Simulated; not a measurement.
## Pd(111) / 1 layer Ag(111) / Pd(111): conductance against the set of pseudopotentials

A convergence study of Pd(111) / 1 layer Ag(111) / Pd(111) over the set of pseudopotentials.

Main program and level: unnamed code; unnamed-code plane-wave DFT, PBE, JTH PAW files; ballistic transport by layer matching (Landauer), zero bias, in the first sound run; inputs show where later runs differ.

## (1) Starting point

The cell holds 9 atoms: 8 Pd and 1 Ag. Cell: a = 2.751 Å, b = 2.751 Å, c = 20.570 Å, α = 90.0°, β = 90.0°, γ = 120.0°. It derives from Pd and Ag. Regions: lead, 8 atoms (8 Pd); films, 1 atom (1 Ag). The structure is stacked along c, and the current runs across the ab planes.

## (2) Rung 1

This rung of a ladder sets the set of pseudopotentials to jth, with a cutoff of 1380 eV. Energies from -0.27 to 0.27 eV in steps of 0.036 eV cover the slope of the Fermi function at 300 K, so the program can form a conductance.

Contents of input.yaml:

```yaml
crystal:
  lattice:
    - [2.7505039575, 0.0, 0.0]
    - [-1.3752519787, 2.3820063004, 0.0]
    - [0.0, 0.0, 20.5696333208]
  atoms:
    - { symbol: Pd, position: [0.0, 0.0, 0.0545896235] }
    - { symbol: Pd, position: [0.3333333333, 0.6666666667, 0.1637688705] }
    - { symbol: Pd, position: [0.6666666667, 0.3333333333, 0.2729481175] }
    - { symbol: Pd, position: [0.0, 0.0, 0.3821273645] }
    - { symbol: Ag, position: [0.3333333333, 0.6666666667, 0.5] }
    - { symbol: Pd, position: [0.6666666667, 0.3333333333, 0.6178726355] }
    - { symbol: Pd, position: [0.0, 0.0, 0.7270518825] }
    - { symbol: Pd, position: [0.3333333333, 0.6666666667, 0.8362311295] }
    - { symbol: Pd, position: [0.6666666667, 0.3333333333, 0.9454103765] }
kpoints:
  mp_grid: { grid: [13, 13, 2] }
hamiltonian:
  xc: pbe
  pseudopotentials: { kind: paw, source: jth }
scf:
  occupations: { method: fermi_dirac, width: 0.1 }
output:
  transmission:
    leads: [[0, 1]]
    kmesh: [20, 20]
    e_range: [-0.27, 0.27]
    de: 0.036
```

Started as:

```console
$ dft run input.yaml --threads 4 --pin off --max-ram 8192MiB --backend cpu --events-out ev --progress --plain --runs-dir out
```

Numbers of over 12 decimals in the logs are rounded to 6 here.

The log of the run:

```text
Warning: <dir> the checks of this Pd dataset prove no rule for summing its radial tables, as where they were carried onto another mesh than they were made on, and Gregory's rule is taken, under which a leading mesh point left out moves its sums only by what lay on the interval it spanned. That does not make them correct, and they differ from Quantum ESPRESSO's on this file; a re-export a fraction of a mesh step off can move them. hamiltonian.pseudopotentials.radial_quadrature: simpson_from_first_knot sums it by `pw.x`'s rule; on a PAW file no value gives `pw.x`'s numbers. What more to know: hamiltonian.pseudopotentials.radial_quadrature, in the input reference
Warning: <dir> the checks of this Ag dataset prove no rule for summing its radial tables, as where they were carried onto another mesh than they were made on, and Gregory's rule is taken, under which a leading mesh point left out moves its sums only by what lay on the interval it spanned. That does not make them correct, and they differ from Quantum ESPRESSO's on this file; a re-export a fraction of a mesh step off can move them. hamiltonian.pseudopotentials.radial_quadrature: simpson_from_first_knot sums it by `pw.x`'s rule; on a PAW file no value gives `pw.x`'s numbers. What more to know: hamiltonian.pseudopotentials.radial_quadrature, in the input reference
Warning: basis.ecutrho_ratio 4 (ecutrho = 5520 eV, dense FFT grid 36×36×250): the grid does not resolve the core-correction charge of Pd (measure 0.09 e/Å^2.5); warned from 0.08. The energy and each atom's force then go with where the atoms sit on the grid: [figures from the program's tests cut] If this deck is also warned that a cutoff or its ratio is below what is recommended, mend that before anything below. First try basis.xc_grid, which is 1 on this run (the dense grid itself), where it is not refused (2, then 3). Above 1 the core-correction charge is laid on the exchange–correlation grid, and this warning is never given, whether or not the level is enough: [rest of the remark cut]
Engine: dft, x86_64-unknown-linux-gnu
Pseudopotentials: kind: paw
Pseudopotential: Pd, paw, valence charge 18, recommended cutoff 1110 eV (normal), Pd.paw
Pseudopotential: Ag, paw, valence charge 11, recommended cutoff 1380 eV (normal), Ag.paw
Functional definition: PBE
  parameter kappa = 0.804
  parameter beta = 0.066725
  exchange = pbe_x(kappa = kappa, mu = beta*pi^2/3)
  correlation = pbe_c(beta = beta)
Crystal: 9 atoms, lattice volume = 134.766 Å³
Basis set: ecut = 1380 eV, 15707 PW (Γ)
Bands: 93, of which v1, the nominal top of the filled ones, is band 78 counted from 1 (77 counted from 0)
Symmetry: 12 space group operations
Space group: P-3m1 (ITA 164), of the structure as read, at distance tolerance 5.1e-5 Å
k-points: 42 of 338
Non-local potential: Pd, projectors of the file, l = 0: 2, l = 1: 2, l = 2: 2
Non-local potential: Ag, projectors of the file, l = 0: 2, l = 1: 2, l = 2: 2
PAW form: soft (Blöchl's): semilocal exchange-correlation on the pseudo side does not see the compensation charge
PAW one-centre angular grid: Pd, 590 points (default); XC on 134 of its mesh's 942 points in the sphere
PAW one-centre angular grid: Ag, 590 points (default); XC on 64 Gauss nodes
Initial density: superposition of atomic densities (chi_scale 0.1, normalization cell, long waves of neutral atoms (reshape's long-wave potential 2.94 eV rms, cloud 2.84 Å wide))
Initial wavefunctions: pseudopotential atomic-orbital guess
Functional: x = pbe(κ = 0.804, μ = 0.219515), c = pbe(β = 0.066725)
SCF iter   1: F=—  HF=-60568.927539 eV  |F-HF|=—  |Δ(HF+E_count)|=         —  Δρ=7.51e-2  dr2=1.40e1  ethr=3.10e-3  ⟨swp⟩=12.4  Hψ=23818  notcnv=0  defer=97
preconditioner: auto → Kerker (q_TF=auto, 2.793 Å⁻¹)  [metal: Δε(μ)=0.011 eV  Ē_g=8.684 eV  σ=0.100 eV  W_gap=0.03  n_scr=60 (ndim 8)  ℏωp=30.5 eV  f_vac=0.000  D(μ)=14.93/eV (n_scr^D=166)]
SCF iter   2: F=—  HF=-60567.380311 eV  |F-HF|=—  |Δ(HF+E_count)|=    1.55e0  Δρ=3.69e-2  dr2=4.05e0  ethr=3.10e-3  ⟨swp⟩=3.1  Hψ=6648  notcnv=0  defer=200
SCF iter   3: F=—  HF=-60566.851216 eV  |F-HF|=—  |Δ(HF+E_count)|=   5.29e-1  Δρ=7.83e-3  dr2=4.15e-1  ethr=2.61e-3  ⟨swp⟩=1.3  Hψ=3774  notcnv=0  defer=200
SCF iter   4: F=—  HF=-60566.834446 eV  |F-HF|=—  |Δ(HF+E_count)|=   1.68e-2  Δρ=2.26e-3  dr2=2.81e-2  ethr=2.68e-4  ⟨swp⟩=2.0  Hψ=4496  notcnv=0  defer=211
SCF iter   5: F=—  HF=-60566.837691 eV  |F-HF|=—  |Δ(HF+E_count)|=   3.25e-3  Δρ=1.08e-3  dr2=5.44e-3  ethr=1.81e-5  ⟨swp⟩=2.1  Hψ=5019  notcnv=0  defer=211
SCF iter   6: F=—  HF=-60566.837358 eV  |F-HF|=—  |Δ(HF+E_count)|=   3.34e-4  Δρ=3.47e-4  dr2=5.41e-4  ethr=3.51e-6  ⟨swp⟩=2.0  Hψ=4609  notcnv=0  defer=211
SCF iter   7: F=—  HF=-60566.837335 eV  |F-HF|=—  |Δ(HF+E_count)|=   2.26e-5  Δρ=1.32e-4  dr2=2.48e-4  ethr=3.49e-7  ⟨swp⟩=2.0  Hψ=5173  notcnv=0  defer=211
SCF iter   8: F=—  HF=-60566.837323 eV  |F-HF|=—  |Δ(HF+E_count)|=   1.20e-5  Δρ=8.61e-5  dr2=1.35e-4  ethr=1.60e-7  ⟨swp⟩=1.0  Hψ=3678  notcnv=0  defer=211
SCF iter   9: F=—  HF=-60566.837322 eV  |F-HF|=—  |Δ(HF+E_count)|=   9.37e-7  Δρ=6.53e-5  dr2=8.33e-5  ethr=8.73e-8  ⟨swp⟩=1.0  Hψ=3678  notcnv=0  defer=211
SCF iter  10: F=—  HF=-60566.837222 eV  |F-HF|=—  |Δ(HF+E_count)|=   9.97e-5  Δρ=2.28e-5  dr2=6.74e-6  ethr=5.37e-8  ⟨swp⟩=1.0  Hψ=3678  notcnv=0  defer=211
SCF iter  11: F=—  HF=-60566.837222 eV  |F-HF|=—  |Δ(HF+E_count)|=   2.22e-7  Δρ=4.17e-6  dr2=3.16e-7  ethr=4.35e-9  ⟨swp⟩=1.0  Hψ=3678  notcnv=0  defer=211
SCF iter  12: F=-60566.837222 eV  HF=-60566.837222 eV  |F-HF|=9.06e-8  |Δ(HF+E_count)|=   1.61e-8  Δρ=1.64e-6  dr2=9.23e-8  ethr=6.45e-11  ⟨swp⟩=11.9  Hψ=14063  notcnv=0
SCF 1 converged in 12 iterations: F = -60566.837222 eV  dr2 = 9.23e-8
  greatest PAW one-centre occupation: 1.000 electrons in one spin orbital (limit 2), on the Pd atom at site 6 (counted from 0), in its partial waves of l = 0
transmission: 210 of 2068 steps passed
transmission: 414 of 2068 steps passed
[...]
transmission: 2068 of 2068 steps passed
SCF converged after 12 iterations
Free energy (F): -60566.837222 eV
Harris-Foulkes:  -60566.837222 eV  (|F-HF|=9.06e-8)
Internal energy: -60566.362617 eV  (E = F + TS)
E sigma→0 (E₀):  -60566.599919 eV
Entropy (-TS):   -0.474605 eV (-52.734 meV/atom)
Fermi energy:    22.852189 eV
--- Per-component energies (eV) ---
  E_band       = -448.582718
  E_kinetic    = 3160.994074
  E_local      = -12984.960597  (includes V_loc(G=0)·N_el)
  E_nonlocal   = -2588.197870
  E_hartree    = 5087.593777
  E_xc         = -1266.189397
  E_vxc        = -1180.131871  (∫ρ·V_xc dr)
  E_paw        = -30884.989800  (= ΣΔE_a)
  E_vpaw       = 2968.508965  (= ΣTr[D̂ρ^β])
  E_aug_tail   = 0.000119  (compensation charges beyond the density's cutoff)
  E_ewald      = -21090.612923
  E_smearing   = -0.474605  (= −TS)
  E_closure    = -0.000000  (closes the sum)
  Σ components = -60566.837222   (vs F -60566.837222, Δ=0.00e0)
--- Band table (eV; the first three rows and the last of 42) ---
  k-point 0: bands = [... 74 lower, 21.7206, 21.7206, 22.0145, 22.0145, 22.2800, 22.2800, 22.5921, 22.5921, ... 11 higher]
  k-point 1: bands = [... 74 lower, 21.7498, 21.9643, 21.9704, 21.9704, 22.1371, 22.3245, 22.3245, 22.5606, ... 11 higher]
  k-point 2: bands = [... 74 lower, 21.6917, 21.7805, 21.8490, 21.9731, 21.9884, 22.3286, 22.4065, 22.5785, ... 11 higher]
  k-point 41: bands = [... 74 lower, 22.6241, 22.6552, 22.7951, 27.1061, 27.6703, 28.0609, 28.2269, 28.9673, ... 11 higher]
--- Transmission ---
  basis      : 199 plane waves across, 47 finite elements along
  points     : 44, standing for a mesh of 20 x 20
  filling    : by the input's occupations and mesh, since the crystals that have channels conduct as metals do. If one of these is a semiconductor, that mesh has misplaced its level
  energies   : 16 from -0.270000 to 0.270000 eV about the Fermi level, 0.036000 eV apart; the leads are filled to 0.000000 eV, and channels, transmission and decay are at 0.018000 eV
  crystal 0  : Pd1, at the sites [0, 1], period 2.2458 Å, over 17.97 Å; its Hamiltonian steps by up to 7.0 meV
    offset         : up to 0.0000 Å between an atom of the period and one for which it stands
    filled         : 48.5 meV over the level at which it is neutral
    channels       : 1.292500e0 a spin
    conductance    : 1.5461e15 S/m² at 300 K; may be off by some 0.0 % by where its bands' edges are placed, 5.0 % from the k-mesh, 16.4 % from the distance to neutral
    slowest decay  : 0.1782 /Å at (0.3500, 0.3000)
  junction   : crystal 0 to crystal 0, 0.67 to 19.00 Å
    transmission   : 5.049653e-1 a spin
    conductance    : 5.9897e14 S/m² at 300 K (5.5987e14 on every other point, 6.0222e14 on every other energy)
    error estimate : 0.5 % from the energy spacing and 2.2 % from band edges of the leads and from resonances (wavevectors taken as independent; lower de), 9.1 % from the k-mesh, 4.3 % from the steps of its leads' Hamiltonians or their offsets (lay more layers), 7.2 % from the distance to neutral
    resistance     : 1.0227e-3 Ω µm² beyond half of each lead's own
```

Run time: 6 min. Hardware: 4 threads of Intel Xeon Platinum 8259CL at 2.50GHz (Skylake/Cascade Lake), shared host; peak memory 2.7 GiB; 22 min of CPU time.

Numbers from this step:

```yaml
free_energy: -60566.8372 eV
energy_at_zero_smearing: -60566.5999 eV
fermi_energy: 22.85 eV
cell_area: 6.552 Å²
step_of_the_lead_s_potential: 7 meV
ballistic_conductance_of_the_lead: 1.55e15 S/m²
estimated_errors_of_the_lead_s_conductance: 0, 5, 16.4 % (band edges, k-mesh, distance from neutral)
lead_conductance_per_cell: 1.307 G₀
conductance_of_the_junction: 5.99e14 S/m²
junction_conductance_per_cell: 0.5065 G₀
estimated_errors_of_the_junction_s_conductance: 0.5, 2.2, 9.1, 4.3, 7.2 % (energy step, band edges, k-mesh, leads' steps, distance from neutral)
area_resistance_that_the_stack_adds_contact_term_taken_off_spin_by_spin: 1.023 fΩ m²
```

Per spin. The transmission, zone mean by energy, zero at the Fermi level:

| energy (eV) | transmission, zone mean |
| --- | --- |
| -0.270 | 0.810 |
| -0.234 | 0.769 |
| -0.198 | 0.748 |
| -0.162 | 0.682 |
| -0.126 | 0.636 |
| -0.090 | 0.582 |
| -0.054 | 0.539 |
| -0.018 | 0.504 |
| 0.018 | 0.505 |
| 0.054 | 0.478 |
| 0.090 | 0.462 |
| 0.126 | 0.457 |
| 0.162 | 0.452 |
| 0.198 | 0.448 |
| 0.234 | 0.447 |
| 0.270 | 0.449 |

Per spin. Table of open channels, zone mean, lead by energy, zero at the Fermi level:

| energy (eV) | open channels, zone mean, lead |
| --- | --- |
| -0.270 | 1.88 |
| -0.234 | 2.00 |
| -0.198 | 2.01 |
| -0.162 | 2.15 |
| -0.126 | 1.97 |
| -0.090 | 1.72 |
| -0.054 | 1.53 |
| -0.018 | 1.32 |
| 0.018 | 1.29 |
| 0.054 | 1.04 |
| 0.090 | 0.932 |
| 0.126 | 0.887 |
| 0.162 | 0.858 |
| 0.198 | 0.723 |
| 0.234 | 0.618 |
| 0.270 | 0.497 |

Transmission over k1 and k2. At -0.0180 eV from the Fermi level (the log's summary may quote the solved energy on the other side of it).

Ten even steps from '_' (0.00) to '@' (1.02):
```
++::==____::::____==::++..____....____..
::==@@==__________==@@==::__..______..__
____==@@@@@@@@@@@@@@@@==________________
..____@@@@@@@@@@@@@@@@@@____....______..
::::__@@@@@@@@@@@@@@@@@@@@__::::..____..
..::__@@@@@@@@%%%%%%@@@@@@@@__::..__..__
______@@@@@@%%%%%%%%%%%%@@@@@@__________
::____@@@@@@%%%%######%%%%@@@@@@____::..
++====@@@@@@%%%%########%%%%@@@@@@====++
--::@@@@@@@@@@%%####%%####%%@@@@@@@@@@::
++++====@@@@@@%%%%########%%%%@@@@@@====
::..::____@@@@@@%%%%######%%%%@@@@@@____
____________@@@@@@%%%%%%%%%%%%@@@@@@____
..__..__..::__@@@@@@@@%%%%%%@@@@@@@@__::
::..____..::::__@@@@@@@@@@@@@@@@@@@@__::
....______....____@@@@@@@@@@@@@@@@@@____
__________________==@@@@@@@@@@@@@@@@==__
::__..______..__::==@@==__________==@@==
++..____....____..++::==____::::____==::
--++::__..::..__::++--++::__..::..__::++
```
Columns: k1 (b1) from -0.5 to 0.45; rows upwards: k2 (b2) from -0.5 to 0.45.

The lead's potential steps by 7 meV from period to period, small in itself. The program estimates the junction's conductance to 9.1 % from the k-mesh, 7.2 % from the leads' distance from neutral and 4.3 % from their steps.

By hand: 1/G − 1/G_lead = 1/0.5990 − 1/1.546 = 1.02 fΩ m² with G in 10¹⁵ S/m².

## (3) Rung 2, cutoff 1115.67 eV

This rung of a ladder sets the set of pseudopotentials to nc-default, with a cutoff of 1115.67 eV.

This step: unnamed-code plane-wave DFT, PBE, norm-conserving files; ballistic transport by layer matching (Landauer), zero bias (unnamed code).

input.yaml: that of step 2 with these lines changed.

```diff
@@ -19,3 +19,3 @@
   xc: pbe
-  pseudopotentials: { kind: paw, source: jth }
+  pseudopotentials: { kind: nc }
 scf:
```

The log of the run:

```text
[...]
Crystal: 9 atoms, lattice volume = 134.766 Å³
Basis set: ecut = 1115.666836 eV, 11447 PW (Γ)
Bands: 98, of which v1, the nominal top of the filled ones, is band 82 counted from 1 (81 counted from 0)
Symmetry: 12 space group operations
[...]
k-points: 42 of 338
[...]
--- Transmission ---
  basis      : 151 plane waves across, 51 finite elements along
  points     : 44, standing for a mesh of 20 x 20
[...]
filled         : 48.3 meV over the level at which it is neutral
    channels       : 1.292500e0 a spin
[...]
slowest decay  : 0.1772 /Å at (0.3500, 0.3000)
  junction   : crystal 0 to crystal 0, -0.00 to 18.32 Å
    transmission   : 5.076654e-1 a spin
[...]
resistance     : 1.0129e-3 Ω µm² beyond half of each lead's own
[key lines of the parts left out:]
SCF converged after 17 iterations
Free energy (F): -33700.843146 eV
Fermi energy:    19.545706 eV
```

It took 3.7 min on 4 threads; peak memory 2 GiB; 13 min of CPU time.

Numbers from this step:

```
free energy                                                                : -33700.8431 eV
energy at zero smearing                                                    : -33700.6053 eV
Fermi energy                                                               : 19.55 eV
estimated errors of the lead's conductance                                 : 0, 5, 16.2 % (band edges, k-mesh, distance from neutral)
lead conductance per cell                                                  : 1.314 G₀
conductance of the junction                                                : 6.04e14 S/m²
junction conductance per cell                                              : 0.5105 G₀
estimated errors of the junction's conductance                             : 0.3, 1.3, 9.2, 4.2, 7.3 % (energy step, band edges, k-mesh, leads' steps, distance from neutral)
area resistance that the stack adds (contact term taken off, spin by spin) : 1.013 fΩ m²
```

Per spin. Table of transmission, zone mean by energy, zero at the Fermi level:

| energy (eV) | transmission, zone mean |
| --- | --- |
| -0.270 | 0.812 |
| -0.234 | 0.774 |
| -0.198 | 0.752 |
| -0.162 | 0.686 |
| -0.126 | 0.638 |
| -0.090 | 0.585 |
| -0.054 | 0.543 |
| -0.018 | 0.517 |
| 0.018 | 0.508 |
| 0.054 | 0.478 |
| 0.090 | 0.462 |
| 0.126 | 0.458 |
| 0.162 | 0.453 |
| 0.198 | 0.449 |
| 0.234 | 0.447 |
| 0.270 | 0.452 |

The conductance of the junction is 6.0e14 S/m², 0.80 % over the 6.0e14 S/m² of the last finished run, within the error estimates, leads' steps apart, of 9.1 and 9.2 %.

(Continued in part 2 of 2.)

[Logs are printed without paths, hosts, clocks, repeated set-up lines and the standing remarks that a program may print on its own settings, such as how far it seeks lower states.]

[Hosts, paths, dates, database ids (printed as entryN), source tags and the programs' standing remarks are cut or masked in the printed files.]
